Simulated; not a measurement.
# TiC (model cell, started as wurtzite): phonon inputs changed

Aim: a phonon run on TiC (model cell, started as wurtzite) at the usual settings, then tests of other inputs against it.

Calculated with an electronic-structure code; DFT PBEsol, scalar-relativistic, plane waves, PAW.

The structure was built from a prototype and need not be the compound's stable phase.

### 1. The structure

The structure is hexagonal, space group P6_3/mmc (No. 194). Conventional cell: a = 3.583 Å, b = 3.583 Å, c = 4.250 Å, α = 90.00°, β = 90.00°, γ = 120.00°. Nearest to Ti lie 5 C at 2.07 to 2.12 Å. Nearest to C lie 5 Ti at 2.07 to 2.12 Å. Farther neighbours are not listed.

### 2. Modes at Γ

The cell comes from relaxations at this level that are not shown. The zone centre comes first: it holds the modes that light can see, as far as symmetry allows. No field response is asked, since the mesh shows no gap.

File input.yaml:

```yaml
crystal:
  lattice:
    - [3.5825176278, 0.0, 0.0]
    - [-1.7912588139, 3.1025512751, 0.0]
    - [0.0, 0.0, 4.2497267574]
  atoms:
    - { symbol: Ti, position: [0.3333333333, 0.6666666667, -0.0625] }
    - { symbol: Ti, position: [0.6666666667, 0.3333333333, 0.4375] }
    - { symbol: C, position: [0.3333333333, 0.6666666667, 0.4375] }
    - { symbol: C, position: [0.6666666667, 0.3333333333, 0.9375] }
kpoints:
  mp_grid: { grid: [12, 12, 10] }
hamiltonian:
  xc: pbesol
scf:
  occupations: { method: methfessel_paxton, width: 0.15 }
output:
  eigenvalues: true
phonons:
  method: dfpt
```

On the command line:

```sh
$ dft run input.yaml --threads 4 --pin off --max-ram 7168MiB --backend cpu --events-out ev --progress --plain --runs-dir out
```

Numbers of over 12 decimals in the logs are rounded to 6 here.

What it wrote:

```text
zone centre: on kpoints.mp_grid the ground state, and the responses unless they are solved on pairs of k-points, stand on 258 of the mesh's 1440 k-points, reduced under 4 symmetry operations, with k and −k counted as one. Each operation leaves every solved displacement unchanged or reverses it
Engine: dft, aarch64-unknown-linux-gnu
Pseudopotentials: kind: paw
Pseudopotential: Ti, paw, valence charge 12, recommended cutoff 420 eV (normal), Ti.paw
Pseudopotential: C, paw, valence charge 4, recommended cutoff 420 eV (normal), C.paw
Functional definition: PBEsol
  exchange = pbesol_x
  correlation = pbesol_c
Crystal: 4 atoms, lattice volume = 47.235 Å³
Basis set: ecut = 420 eV, 909 PW (Γ), exchange–correlation on 48×48×64 points (8 copies of the dense FFT grid, shifted against one another)
Bands: 20, of which v1, the nominal top of the filled ones, is band 16 counted from 1 (15 counted from 0)
Symmetry: 24 space group operations
k-points: 258 of 1440 (irreducible under 4 space group operations, time reversal used)
Non-local potential: Ti, projectors of the file, l = 0: 3, l = 1: 2, l = 2: 3, l = 3: 1
Non-local potential: C, projectors of the file, l = 0: 2, l = 1: 2, l = 2: 1
PAW form: soft (Blöchl's): semilocal exchange-correlation on the pseudo side does not see the compensation charge
PAW frozen core: Ti, regenerated for the run's functional, and the local potential with it (the file was generated under x = pbe(κ = 0.804, μ = 0.219515), c = pbe(β = 0.066725))
PAW frozen core: C, regenerated for the run's functional, and the local potential with it (the file was generated under x = pbe(κ = 0.804, μ = 0.219515), c = pbe(β = 0.066725))
PAW one-centre angular grid: Ti, 590 points (default); XC on 64 Gauss nodes
PAW one-centre angular grid: C, 110 points (default); XC on 64 Gauss nodes
Initial density: superposition of atomic densities (neutral atoms: chi_scale 0, normalization atom), corrected by the library's trained network
Initial wavefunctions: pseudopotential atomic-orbital guess
Functional: x = pbesol(κ = 0.804, μ = 0.123457), c = pbesol(β = 0.046)
SCF iter   1: F=—  HF=-5443.655247 eV  |F-HF|=—  |Δ(HF+E_count)|=         —  Δρ=1.26e-2  dr2=7.30e-2  ethr=1.77e-3  ⟨swp⟩=4.1  Hψ=21553  notcnv=0
preconditioner: auto → Kerker (q_TF=auto, 2.557 Å⁻¹)  [metal: Δε(μ)=0.024 eV  Ē_g=6.363 eV  σ=0.150 eV  W_gap=0.13  n_scr=20 (ndim 8)  ℏωp=21.6 eV  f_vac=0.000  D(μ)=0.61/eV (n_scr^D=2)]
SCF iter   2: F=—  HF=-5443.638146 eV  |F-HF|=—  |Δ(HF+E_count)|=   1.71e-2  S|Δr|=    0.00e0  Δρ=5.25e-3  dr2=1.05e-2  ethr=2.28e-4  ⟨swp⟩=1.0  Hψ=7248  notcnv=0
SCF iter   3: F=—  HF=-5443.634844 eV  |F-HF|=—  |Δ(HF+E_count)|=   3.30e-3  S|Δr|=    0.00e0  Δρ=1.07e-3  dr2=4.49e-4  ethr=3.28e-5  ⟨swp⟩=2.2  Hψ=7493  notcnv=0
SCF iter   4: F=—  HF=-5443.634776 eV  |F-HF|=—  |Δ(HF+E_count)|=   6.83e-5  S|Δr|=    0.00e0  Δρ=3.14e-4  dr2=3.73e-5  ethr=1.40e-6  ⟨swp⟩=2.0  Hψ=6590  notcnv=0
SCF iter   5: F=—  HF=-5443.634777 eV  |F-HF|=—  |Δ(HF+E_count)|=   1.12e-6  S|Δr|=    0.00e0  Δρ=8.18e-5  dr2=4.39e-6  ethr=1.17e-7  ⟨swp⟩=2.1  Hψ=6864  notcnv=0
SCF iter   6: F=—  HF=-5443.634778 eV  |F-HF|=—  |Δ(HF+E_count)|=   5.69e-7  S|Δr|=    0.00e0  Δρ=2.41e-5  dr2=3.76e-7  ethr=1.37e-8  ⟨swp⟩=2.0  Hψ=7204  notcnv=0
SCF iter   7: F=—  HF=-5443.634776 eV  |F-HF|=—  |Δ(HF+E_count)|=   1.58e-6  S|Δr|=    0.00e0  Δρ=4.20e-6  dr2=6.02e-9  ethr=1.17e-9  ⟨swp⟩=2.0  Hψ=6900  notcnv=0
SCF iter   8: F=—  HF=-5443.634776 eV  |F-HF|=—  |Δ(HF+E_count)|=  1.49e-10  S|Δr|=    0.00e0  Δρ=1.22e-6  dr2=6.32e-10  ethr=1.88e-11  ⟨swp⟩=2.9  Hψ=9465  notcnv=0
SCF iter   9: F=—  HF=-5443.634776 eV  |F-HF|=—  |Δ(HF+E_count)|=  1.00e-11  S|Δr|=    0.00e0  Δρ=2.05e-7  dr2=1.65e-11  ethr=1.97e-12  ⟨swp⟩=2.0  Hψ=6758  notcnv=0
SCF iter  10: F=-5443.634776 eV  HF=-5443.634776 eV  |F-HF|=9.09e-13  |Δ(HF+E_count)|=  5.46e-12  S|Δr|=    0.00e0  Δρ=4.11e-8  dr2=6.24e-13  ethr=1.00e-12  ⟨swp⟩=5.0  Hψ=19786  notcnv=0
the search or the solves at the SCF's close seem to have found levels that the self-consistency loop had missed (the run counts 3). By its estimate they hold under 1e-12 electrons; where the run keeps them, the occupations were computed again with them
SCF 1 converged in 10 iterations: F = -5443.634776 eV  dr2 = 6.24e-13
  greatest PAW one-centre occupation: 0.999 electrons in one spin orbital (limit 2), on the Ti atom at site 1 (counted from 0), in its partial waves of l = 0
DFPT response loops at Γ: preconditioner auto → Kerker (q_TF=auto, 2.557 Å⁻¹) (partly filled bands, converged f_vac=0.000); β = 1.00, the filter's whole step (`scf.mixing.beta` (0.50) is not read by the response loops under this deck's `scf.mixing.preconditioner`; to damp them name `kerker` or `kerker_dos`, under which they read `scf.mixing.beta`, and type it under 1.00, their step now; both keys bind the ground state too); Broyden in place of MSR1
SCF converged after 10 iterations
Stability not checked: this state was not tested for a lower state beside it, because cold or Methfessel-Paxton smearing, or corrected tetrahedra, fill the levels in a way that the test cannot read (fill_not_monotonic; see scf.lower_state_search)
Free energy (F): -5443.634776 eV
Harris-Foulkes:  -5443.634776 eV  (|F-HF|=9.09e-13)
Internal energy: -5443.633734 eV  (E = F + TS)
E sigma→0 (E₀):  -5443.634516 eV
Entropy (-TS):   -0.001042 eV (-0.260 meV/atom)
Fermi energy:    11.756692 eV
--- Per-component energies (eV) ---
  E_band       = -303.238707
  E_kinetic    = 724.015623
  E_local      = -1941.267151  (includes V_loc(G=0)·N_el)
  E_nonlocal   = 67.880857
  E_hartree    = 781.032276
  E_xc         = -291.440028
  E_vxc        = -365.192507  (∫ρ·V_xc dr)
  E_paw        = -2233.035473  (= ΣΔE_a)
  E_vpaw       = -350.740362  (= ΣTr[D̂ρ^β])
  E_aug_tail   = 0.000259  (compensation charges beyond the density's cutoff)
  E_ewald      = -2551.141066
  E_core_change = 0.320970  (= ΣΔE_core)
  E_smearing   = -0.001042  (= −TS)
  E_closure    = -0.000000  (closes the sum)
  Σ components = -5443.634776   (vs F -5443.634776, Δ=0.00e0)
--- Band table (eV; the first three rows and the last of 258) ---
  k-point 0: bands = [... 12 lower, 9.2533, 9.2533, 9.3764, 12.5537, 12.5537, 13.6653, 13.9401, 14.8781]
  k-point 1: bands = [... 12 lower, 9.1928, 9.1928, 9.2262, 12.6649, 12.6979, 12.6979, 14.7430, 14.9184]
  k-point 2: bands = [... 12 lower, 9.0383, 9.0520, 9.0520, 11.4940, 13.0789, 13.0789, 14.9992, 14.9992]
  k-point 257: bands = [... 12 lower, 9.2810, 9.2810, 9.9945, 9.9945, 13.2261, 13.2261, 14.7311, 14.7311]
--- Phonons (Γ-DFPT): 4 representative perturbations + reference, on 258 of 1440 k-points (Σ response iterations 12) ---
  k mesh reduced under 4 symmetry operations, with k and −k counted as one. Each operation leaves every solved displacement unchanged or reverses it
  ASR residual: 1.265e-5 → 0.000e0 eV/Å²; symmetrization residual: 7.969e-7 eV/Å²
  ASR residual per site (eV/Å²): 1.27e-5 1.27e-5 4.15e-6 4.15e-6
  Γ frequencies (cm⁻¹): 0.00 0.00 0.00 276.39 316.08 316.08 391.48 576.81 576.81 591.21 613.05 613.05
  non-analytic LO–TO correction: not included (Born effective charges unavailable; polar crystals: no LO–TO splitting at Γ)
```

It took 25 s on 4 threads of Arm Neoverse V2, shared host; peak memory 1.1 GiB; 92 s of CPU time.

Reading the cycles: dr2 is the Hartree energy of the density residual (eV), the measure of convergence; HF is the Harris–Foulkes estimate of the energy, which meets the free energy F at convergence.

This step gave:

- volume per atom: 11.81 Å³
- gap on the k-mesh: 0 eV
- sum-rule residual before enforcement: 1.27e-5 eV/Å²
- point group: 6/mmm
- highest optical mode at the zone centre (no LO-TO term): 613.0 cm⁻¹
- lowest optical zone-centre mode: 276.4 cm⁻¹

Patterns of degenerate modes are one choice out of their space. Modes at Γ, with each element's share of the kinetic energy:

```csv
mode,frequency (cm⁻¹),symmetry,Ti %,C %
1,0.0,acoustic,80,20
2,0.0,acoustic,80,20
3,0.0,acoustic,80,20
4,276.4,A2u,20,80
5,316.1,E2g,95,5
6,316.1,E2g,95,5
7,391.5,B1g,100,0
8,576.8,E2g,5,95
9,576.8,E2g,5,95
10,591.2,B1g,0,100
11,613.0,E1u,20,80
12,613.0,E1u,20,80
```

Displacements in mode 4 (276.4 cm⁻¹), the largest set to 1:
```
Ti1  0.00  0.00 -0.25
Ti2  0.00  0.00 -0.25
C3   0.00  0.00  1.00
C4   0.00  0.00  1.00
```

Displacements in mode 9 (576.8 cm⁻¹), the largest set to 1:
```
Ti1 -0.11  0.00  0.00
Ti2  0.11  0.00  0.00
C3  -1.00  0.00  0.00
C4   1.00  0.00  0.00
```

Before it was imposed, the acoustic sum rule was missed by 1.3e-5 eV/Å². Small misses are needed for a sound result but don't prove that mesh and cutoff are converged. The lowest optical mode is real, 276 cm⁻¹.

### 3. The dispersion

Stability and thermal properties need the whole zone. Linear response on a 3×3×2 q mesh gives force constants as far as a supercell of that size would.

Edit input.yaml of step 2 so:

```diff
@@ -20 +20,9 @@
   method: dfpt
+  qmesh: [3, 3, 2]
+  temperatures: { t_max: 1000, t_step: 50 }
+  qpath:
+    path:
+      - [[0.0, 0.0, 0.0], [0.5, 0.0, 0.0], [0.33333333, 0.33333333, 0.0], [0.0, 0.0, 0.0], [0.0, 0.0, 0.5], [0.5, 0.0, 0.5], [0.33333333, 0.33333333, 0.5], [0.0, 0.0, 0.5]]
+      - [[0.5, 0.0, 0.5], [0.5, 0.0, 0.0]]
+      - [[0.33333333, 0.33333333, 0.5], [0.33333333, 0.33333333, 0.0]]
+    npoints: 10
```

What it wrote:

```text
Warning: phonons: the dynamical matrix that this run interpolates holds no multipole term above the dipole-dipole one, and a site of this crystal is no centre of inversion, so its interpolated transverse optical and acoustic branches and sound speeds can stay off near Gamma, and the density of states and the thermodynamics with them. What a run solves at a wave vector of phonons.qpoints, Gamma apart, where the deck admits one, is free of this, and under fd what a larger phonons.supercell samples
[...]
Crystal: 4 atoms, lattice volume = 47.235 Å³
Basis set: ecut = 420 eV, 909 PW (Γ), exchange–correlation on 48×48×64 points (8 copies of the dense FFT grid, shifted against one another)
Bands: 20, of which v1, the nominal top of the filled ones, is band 16 counted from 1 (15 counted from 0)
Symmetry: 24 space group operations
k-points: 114 of 1440
[...]
SCF iter   1: F=—  HF=-5443.655313 eV  |F-HF|=—  |Δ(HF+E_count)|=         —  Δρ=1.26e-2  dr2=7.30e-2  ethr=1.77e-3  ⟨swp⟩=4.1  Hψ=9470  notcnv=0
[...]
SCF iter  10: F=-5443.634776 eV  HF=-5443.634776 eV  |F-HF|=9.09e-13  |Δ(HF+E_count)|=  7.28e-12  S|Δr|=    0.00e0  Δρ=4.14e-8  dr2=6.25e-13  ethr=1.00e-12  ⟨swp⟩=5.0  Hψ=8678  notcnv=0
[...]
SCF 1 converged in 10 iterations: F = -5443.634776 eV  dr2 = 6.25e-13
[...]
iter 1 solved again at ethr=5.19e-8 eV; its pass at ethr=3.10e-3 eV (dr2=1.66e-5 eV) is discarded
SCF iter   1: F=—  HF=-5443.634775 eV  |F-HF|=—  |Δ(HF+E_count)|=         —  Δρ=3.16e-7  dr2=2.89e-11  ethr=5.19e-8  ⟨swp⟩=3.2  Hψ=15097  notcnv=0
eigensolver tolerance schedule: the retry pair's looser diagonalisation over-reported the residual by 575854.44 of it (diagonalisation noise at an unbounded share of the residual, at the tolerance the schedule requests for it); recorded, not acted on — ethr = c·dr2/N_el stays at c = 1.0e-1
[...]
SCF iter   2: F=—  HF=-5443.634776 eV  |F-HF|=—  |Δ(HF+E_count)|=   1.12e-6  S|Δr|=    0.00e0  Δρ=1.67e-7  dr2=6.99e-12  ethr=1.00e-12  ⟨swp⟩=2.4  Hψ=9643  notcnv=0
SCF iter   3: F=-5443.634776 eV  HF=-5443.634776 eV  |F-HF|=0.00e0  |Δ(HF+E_count)|=  9.09e-13  S|Δr|=    0.00e0  Δρ=1.06e-7  dr2=2.84e-12  ethr=1.00e-12  ⟨swp⟩=1.0  Hψ=5016  notcnv=0
SCF 2 converged in 3 iterations: F = -5443.634776 eV  dr2 = 2.84e-12
phonons: the bands overlap, so this run is a metal and interpolates without the dipole-dipole term. If the crystal is really an insulator or semiconductor, its LO-TO splitting is missing
NSCF: frozen V_eff on 114 k-points
[...]
DFPT response loops at q = (0, 0, 0) (fractional): preconditioner auto → Kerker (q_TF=auto, 2.557 Å⁻¹) (partly filled bands, converged f_vac=0.000); β = 1.00, the filter's whole step (`scf.mixing.beta` (0.50) is not read by the response loops under this deck's `scf.mixing.preconditioner`; to damp them name `kerker` or `kerker_dos`, under which they read `scf.mixing.beta`, and type it under 1.00, their step now; both keys bind the ground state too); Broyden in place of MSR1
[...]
SCF converged after 10 iterations
[...]
Free energy (F): -5443.634776 eV
[...]
Internal energy: -5443.633734 eV  (E = F + TS)
E sigma→0 (E₀):  -5443.634516 eV
Entropy (-TS):   -0.001042 eV (-0.260 meV/atom)
Fermi energy:    11.756692 eV
[...]
--- Band table (eV; the first three rows and the last of 114) ---
  k-point 0: bands = [... 12 lower, 9.2533, 9.2533, 9.3764, 12.5537, 12.5537, 13.6653, 13.9401, 14.8781]
  k-point 1: bands = [... 12 lower, 9.1928, 9.1928, 9.2262, 12.6649, 12.6979, 12.6979, 14.7430, 14.9184]
  k-point 2: bands = [... 12 lower, 9.0383, 9.0520, 9.0520, 11.4940, 13.0789, 13.0789, 14.9992, 14.9992]
  k-point 113: bands = [... 12 lower, 9.1874, 9.1874, 10.1061, 10.1061, 12.7465, 12.7465, 15.2503, 15.2503]
--- Phonons (Γ-DFPT): 4 representative perturbations + reference (Σ response iterations 12) ---
  ASR residual: 1.363e-5 → 0.000e0 eV/Å²; symmetrization residual: 8.285e-7 eV/Å²
  ASR residual per site (eV/Å²): 1.36e-5 1.36e-5 4.23e-6 4.23e-6
[...]
--- Phonons (arbitrary-q DFPT): 6 irreducible q on the 3×3×2 mesh ---
  q = [0.0000, 0.0000, 0.0000] (star 1, of the zone-centre solve; hermiticity 1.01e-7, symmetrization 2.17e-13): -0.00 -0.00 0.00 276.39 316.08 316.08 391.48 576.81 576.81 591.21 613.05 613.05
  q = [0.0000, 0.0000, -0.5000] (star 1, 4 solved perturbations in 744 linear systems a pass and spin channel, the states on 258 of 1440 k-point pairs; hermiticity 1.79e-7, symmetrization 1.57e-11): 215.68 215.68 215.68 215.68 338.18 338.18 590.04 590.04 590.04 590.04 644.86 644.86
  q = [0.0000, 0.3333, 0.0000] (star 6, 6 solved perturbations on 468 of 1440 k-point pairs; hermiticity 2.08e-7, symmetrization 9.79e-8): 80.89 193.95 261.38 335.75 358.60 359.63 487.35 565.86 571.87 584.69 627.11 667.33
[...]
sum rule: each row above includes the acoustic sum rule's correction from the zone centre's row sums; it moved no ω² by more than (0.31 cm⁻¹)²
  mesh force constants: q→R imaginary residual 0.00e0; ASR residual 1.363e-5 → 0.000e0 eV/Å²; symmetrization residual 1.066e-14 eV/Å²
  interpolated dispersion: 93 rows × 12 modes
  density of states and harmonic sums: on the 21×21×16 q-mesh, interpolated from the force constants of a 3×3×2 supercell (no non-analytic term)
  largest difference from the sums on the solved wave vectors: F 2.64e-2 eV, S 4.07e-5 and C_V 1.43e-5 eV/K
  zero-point energy: 0.328113 eV/cell   skipped modes (ω ≤ 0): 3   left out of the sums: 3.54e-5 of the cell's modes: C_V's classical limit lies that fraction below 3 k_B per atom; for a crystal, a wire or a layer, F and S can be off by more, and a phonons.interpolated_qmesh denser along its periods is the remedy for the sampling
```

Elapsed: 3.2 min, on 4 threads; peak memory 1.4 GiB; 12 min of CPU time.

This step gave:

| Quantity | Value |
| --- | --- |
| sum-rule residual before enforcement | 1.36e-5 eV/Å² |
| lowest frequency on the path | 0 cm⁻¹ |
| highest frequency on the path or at a solved wavevector | 708.4 cm⁻¹ |
| mean frequency | 441.1 cm⁻¹ |
| Debye temperature (second moment) | 880 K |
| logarithmic mean frequency | 398 cm⁻¹ |
| lowest mode on the q mesh (acoustic modes at Γ apart) | 80.89 cm⁻¹ |
| zero-point energy per atom | 82.03 meV |
| heat capacity at 300 K | 17.17 J/(mol atoms K) |
| vibrational entropy at 300 K | 13.38 J/(mol atoms K) |

Frequencies (cm⁻¹) solved at each irreducible wavevector; negative means imaginary. Frequencies by wavevector, by row:

```csv
q in reciprocal lattice units,star,mode 1,mode 2,mode 3,mode 4,mode 10,mode 11,mode 12
0 0 0,1,0,0,0,276.4,591.2,613,613
0 0 -0.5,1,215.7,215.7,215.7,215.7,590,644.9,644.9
0 0.3333 0,6,80.9,193.9,261.4,335.8,584.7,627.1,667.3
0 0.3333 -0.5,6,242.4,242.4,249.5,249.5,576.9,697.7,697.7
0.3333 0.3333 0,2,203.8,295.1,295.1,334.6,610.4,645.6,645.6
0.3333 0.3333 -0.5,2,257,257,293.2,293.2,584.9,702.4,702.4
```

Symmetry leaves 6 wavevectors to solve. The lowest mode among them, the acoustic zeros apart, lies at q = (0, 0.333, 0) and is real, 80.9 cm⁻¹.

### 4. Test: a key typed from memory

The change under test: a key typed from memory. Against the base run the input also has no q mesh and a cap on SCF iterations.

input.yaml, the sections that differ from step 3:

```yaml
scf:
  occupations: { method: methfessel_paxton, width: 0.15 }
  max_iter: 50
phonons:
  method: dfpt
  nq: [2, 2, 2]
# crystal, kpoints, hamiltonian, output: as in step 3
```

What it wrote:

```text
Error: YAML parse error: error: line 22 column 3: unknown field `nq`, expected one of method, supercell, amplitude, qpath, qmesh, interpolated_qmesh, qpoints, eigenvectors, temperatures, dr2_threshold, exx_dynamical_matrix_threshold, symmetry_images, mixed_precision, dielectric, raman, dynamical_quadrupoles, non_analytic_term, field_mesh, carrier_screening, isolated, response_accuracy, lo_to_directions, rigid_motions [...]
  --> <input>:22:3
   |
20 | phonons:
21 |   method: dfpt
22 |   nq: [2, 2, 2]
   |   ^ unknown field `nq`, expected one of method, supercell, amplitude, qpath, qmesh, interpolated_qmesh, qpoints, eigenvectors, temperatures, dr2_threshold, exx_dynamical_matrix_threshold, symmetry_images, mixed_precision, dielectric, raman, dynamical_quadrupoles, non_analytic_term, field_mesh, carrier_screening, isolated, response_accuracy, lo_to_directions, rigid_motions, displaced_sites, displacement_patterns, masses, electron_phonon_deformation_potentials, third_order, lattice_thermal_conductivity, electrical_resistivity, superconductivity, electron_phonon_force_constants, electron_occupations, carrier_mobility, self_consistent, thermal_expansion, commensurate_couplings
```

Elapsed: 0.02 s, on 4 threads; peak memory 0.022 GiB.

The input was rejected at the start.

The program's message: “Error: YAML parse error: error: line 22 column 3: unknown field `nq`, expected one of method, supercell, amplitude, qpath, qmesh, interpolated_qmesh, qpoints, eigenvectors, temperatures, dr2_threshold …”

A key was misspelt on purpose.

(Part 1 of 2 ends here.)

[Logs are printed without paths, hosts, clocks, repeated set-up lines and the standing remarks that a program may print on its own settings, such as how far it seeks lower states.]

[Hosts, paths, dates, database ids (printed as entryN), source tags and the programs' standing remarks are cut or masked in the printed files.]
